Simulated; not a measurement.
# CrCl3 monolayer in a perpendicular field, part 3 of 3

What dipole does a perpendicular field induce in the CrCl3 monolayer, and does the gap follow? A positive field points along +c.

Plane-wave DFT, PBE-D3(BJ), built-in PAW.

So far, gap on the k-mesh (eV): step 2 (relaxing the slab) 1.86; step 3 (atoms held, field 0) 1.85.

### Step 5. Atoms held, field -0.1 V/Å

Input file input.yaml:

```yaml
crystal:
  lattice:
    - [5.9661407373, 0.0, 0.0]
    - [-2.9830703686, 5.166829441, 0.0]
    - [0.0, 0.0, 20.6742864363]
  atoms:
    - { symbol: Cl, position: [0.6452962305, 0.0, 0.4353233679], spin: -0.01 }
    - { symbol: Cl, position: [0.0, 0.6452962305, 0.4353233679], spin: -0.01 }
    - { symbol: Cl, position: [0.3547037695, 0.3547037695, 0.4353233679], spin: -0.01 }
    - { symbol: Cr, position: [0.3333333333, 0.6666666667, 0.5], spin: 2.65 }
    - { symbol: Cr, position: [0.6666666667, 0.3333333333, 0.5], spin: 2.65 }
    - { symbol: Cl, position: [0.3547037695, 0.0, 0.5646766321], spin: -0.01 }
    - { symbol: Cl, position: [0.0, 0.3547037695, 0.5646766321], spin: -0.01 }
    - { symbol: Cl, position: [0.6452962305, 0.6452962305, 0.5646766321], spin: -0.01 }
magnetization:
  spin_polarized: true
kpoints:
  mp_grid: { grid: [12, 12, 1] }
  band_path:
    path: [[0, 0, 0], [0.5, 0, 0], [0.33333333, 0.33333333, 0], [0, 0, 0]]
    npoints: 16
hamiltonian:
  xc: pbe
  dispersion: d3bj
scf:
  occupations: { method: fermi_dirac, width: 0.02585 }
  convergence: { dr2_threshold: 1.0e-10 }
efield:
  axis: 3
  dipole_correction: true
  ramp_position: 0.97
  ramp_width: 0.06
  amplitude: -0.1
output:
  write_potential: true
  write_density: true
  volumetric_format: npy
```

Started as:

```
> dft run input.yaml --threads 4 --pin off --max-ram 6144MiB --backend cpu --events-out ev --progress --plain --runs-dir out
```

Numbers of over 12 decimals in the logs are rounded to 6 here.

Output:

```text
[...]
Crystal: 8 atoms, lattice volume = 637.306 Å³
Basis set: ecut = 420 eV, 12333 PW (Γ)
Bands: 46, of which v1, the nominal top of the filled ones, is band 35 counted from 1 (34 counted from 0)
Symmetry: 6 space group operations
k-points: 19 of 144 (time reversal used)
[...]
Starting moments: Σ|m| = 5.36 μB on 8 of 8 sites
[...]
k-point 1 ↑: bands = [... 31 lower, -4.9396, -4.3620, -4.0721, -4.0622, -3.9525, -3.7927, -3.7798, -1.7233, ... 7 higher]
  k-point 2 ↑: bands = [... 31 lower, -4.9997, -4.3306, -4.0813, -4.0385, -3.8935, -3.7930, -3.7419, -1.7257, ... 7 higher]
  k-point 18 ↓: bands = [... 31 lower, -5.0614, -1.4921, -1.4921, -1.2582, -1.1337, -0.8668, -0.8668, -0.3868, ... 7 higher]
[key lines of the parts left out:]
SCF converged after 16 iterations
Magnetization: 6.0000 μB (38.0000 up, 32.0000 down)
Free energy (F): -13243.108504 eV
Fermi energy:    -2.703264 eV
Dipole field:    D = -0.019741 V/Å  (p = -0.069529 e·Å, saw-weighted, corrected)
```

The job ended after 49 s (4 threads of Intel Xeon Platinum 8375C at 2.90GHz (Ice Lake), shared host; peak memory 1.9 GiB).

The dipole is -0.0695 e·Å, and the gap 1.848 eV.

### Step 6. Response, atoms held

This step: plane-wave DFT, PBE-D3(BJ), built-in PAW; response to a field along the normal, atoms held.

The dipoles give the slope, and the difference of two potentials shows where the field is screened.

This step gave:

```yaml
equivalent_conductor_thickness_p_eps_0ae: 4.081 Å
distance_between_the_outer_atoms: 2.674 Å
```

Table of dipole of the cell by applied field:

```csv
applied field (V/Å),dipole of the cell (e·Å)
-0.1000,-0.0695
0.0000,8.3e-7
0.1000,0.0695
```

The total moment stays at 6 μB for applied field from -0.1 to 0.1 V/Å.

Local field over the applied field, running mean. From the potentials at -0.1 and 0.1 V/Å; running mean over 2.5 Å. Local field over applied field against z:

z (Å), local field over applied field and a bar from the least value:
```
     4.02      1.000 ##############################
     4.31      1.000 ##############################
     4.74      0.999 ##############################
     5.03      0.999 ##############################
     5.46      0.996 ##############################
     5.74      0.992 ##############################
     6.03      0.983 #############################
     6.46      0.956 ############################
     6.75      0.921 ###########################
     7.04      0.865 #########################
     7.47      0.746 #####################
     7.75      0.651 ##################
     8.18      0.500 #############
     8.47      0.403 #########
     8.76      0.318 ######
     9.19      0.222 ###
     9.48      0.179 ##
     9.76      0.152 #
    10.19      0.131 
    10.48      0.131 
    10.91      0.152 #
    11.20      0.179 ##
    11.49      0.222 ###
    11.92      0.318 ######
    12.20      0.403 #########
    12.49      0.500 #############
    12.92      0.651 ##################
    13.21      0.746 #####################
    13.64      0.865 #########################
    13.93      0.921 ###########################
    14.21      0.956 ############################
    14.64      0.983 #############################
    14.93      0.992 ##############################
    15.22      0.996 ##############################
    15.65      0.999 ##############################
    15.94      0.999 ##############################
    16.37      1.000 ##############################
    16.65      1.000 ##############################
```

Electrons, planar mean, per unit field. Induced electron density against z:

```csv
z (Å),induced electron density (e/Å³ per V/Å)
4.02,3.4e-7
4.31,7.2e-7
4.74,2.3e-6
5.03,4.9e-6
5.46,1.5e-5
5.74,3.2e-5
6.03,6.6e-5
6.46,1.9e-4
6.75,3.7e-4
7.04,7.0e-4
7.47,0.00166
7.75,0.00267
8.18,0.00369
8.47,0.00286
8.76,0.00182
9.19,7.2e-4
9.48,-2.9e-4
9.76,-0.00128
10.19,-3.2e-4
10.48,3.2e-4
10.91,0.00128
11.20,2.9e-4
11.49,-7.2e-4
11.92,-0.00182
12.20,-0.00285
12.49,-0.00369
12.92,-0.00267
13.21,-0.00166
13.64,-7.0e-4
13.93,-3.7e-4
14.21,-1.9e-4
14.64,-6.6e-5
14.93,-3.2e-5
15.22,-1.5e-5
15.65,-4.9e-6
15.94,-2.3e-6
16.37,-7.2e-7
16.65,-3.4e-7
```

By hand: between -0.1 and 0.1 V/Å the dipole changes by 0.1391 e·Å, a slope of 0.6953 e·Å²/V. A perfect conductor of thickness t has p = ε₀AEt, so t = 180.95 × 0.6953 / 30.826 = 4.08 Å (e/ε₀ = 180.95 V·Å, A in Å²).

The induced dipole is that of a conductor 4.08 Å thick.

### Step 7. Outcome

```json
{
  "gap without field": "1.85 eV",
  "ionisation energy, upper face": "6.64 eV",
  "electron affinity, upper face": "4.80 eV",
  "equivalent conductor thickness, atoms held": "4.08 Å"
}
```

What this shows: The induced dipole equals that of a perfect conductor 4.08 Å thick, while the outer atoms lie 2.67 Å apart; an out-of-plane ε follows only once a thickness t is chosen, by 1 − 1/ε = 4.08 Å / t. The gap stays within 0.01 eV of 1.85 eV over the fields run, up to 0.1 V/Å in size. Semilocal functionals give gaps that are too small, and excitons are not included. The magnetic order is the one reached from the typed start; other orders were not compared.

[Logs are printed without paths, hosts, clocks, repeated set-up lines and the standing remarks that a program may print on its own settings, such as how far it seeks lower states.]

[Hosts, paths, dates, database ids (printed as entryN), source tags and the programs' standing remarks are cut or masked in the printed files.]

[Maps of the electrostatic potential energy from the program leave out the sawtooth potential of an applied field or a dipole correction, so their vacuum need not be flat; planar profiles and work functions include it.]
